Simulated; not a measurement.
## TiSe2 monolayer (1T): optical mode 4 A2u against strain, fitted and tested on a withheld row

System: TiSe2 monolayer (1T), 1 Ti and 2 Se in the cell. From the study “TiSe2 monolayer (1T): modes against biaxial strain in the plane of the sheet”.

Method: DFT PBEsol, scalar-relativistic, plane waves, PAW; PAW set soft_1. Settings shared by all rows: cutoff 420 eV, 15×15×1 k-mesh. These are harmonic frequencies at zero temperature: anharmonic shifts, linewidths and thermal expansion are left out. The starting cell was built on a prototype and not taken from a measurement. The PAW files were made for PBE; the program adapts parts of them to the functional of the run, but their partial waves stay those of PBE, an approximation that was not tested in this session. Only the zone centre was solved, so an instability at another wavevector cannot show here.

Optical modes are counted from below at rest and tracked from member to member by their patterns, and modes that stay within 0.3 cm⁻¹ of each other stand once; labels, where given, are those at rest; the cell is clamped and the atoms are relaxed; all runs use 15×15×1 k points and Methfessel-Paxton smearing of 0.2 eV.

The table, with one value held back:

| strain (%) | optical mode 4 A2u (cm⁻¹) |
| --- | --- |
| -3 | 326.65 |
| -2 | 321.13 |
| -1 | 315.01 |
| 0 | 308.35 |
| 1 | ? |
| 2 | 293.81 |
| 3 | 286.09 |
| 4 | 278.09 |
| 5 | 269.87 |

**Question.** Fit the rows given and predict the optical mode 4 A2u at strain = 1 %.

**Law.** A mode that keeps its pattern shifts smoothly with strain, linearly at first; a cubic holds the slope and its change. In symbols, ω = c0 + c1 x + c2 x² + c3 x³, x in %, with optical mode 4 A2u in cm⁻¹.

**Fit.** Least squares on 8 rows gives c0 = 308.364, c1 = -6.8642, c2 = -0.22181 and c3 = 0.011094.

| strain (%) | computed | fit | computed − fit |
| --- | --- | --- | --- |
| -3 | 326.65 | 326.661 | -0.011 |
| -2 | 321.13 | 321.116 | 0.014 |
| -1 | 315.01 | 314.995 | 0.015 |
| 0 | 308.35 | 308.364 | -0.014 |
| 2 | 293.81 | 293.837 | -0.027 |
| 3 | 286.09 | 286.075 | 0.015 |
| 4 | 278.09 | 278.068 | 0.022 |
| 5 | 269.87 | 269.885 | -0.014 |

At zero strain the mode shifts by -6.86 cm⁻¹, or -2.23 %, for each percent of strain.

**Prediction.** At strain = 1 % the law predicts 301.289 cm⁻¹. The computed value is 301.25 cm⁻¹, 0.039 below the prediction (under 0.1 % of it). The row lies between fitted rows, so this is an interpolation. The miss is 2.3 times the rms residual of the fit, 0.017.

Measured cost of this study's runs, whether or not they are used above (PBEsol, TiSe2, 3 atoms, k-mesh 15×15×1, cutoff 420 eV), all on 4 threads of Arm Neoverse N1, shared host:

| run | runs | wall time |
| --- | --- | --- |
| cell relaxation | 2 | 36 to 37 s each |
| DFPT phonons | 9 | 3.2 to 4.5 min each |
| relaxation of atoms | 8 | 23 to 46 s each |

[Hosts, paths, dates, database ids (printed as entryN), source tags and the programs' standing remarks are cut or masked in the printed files.]
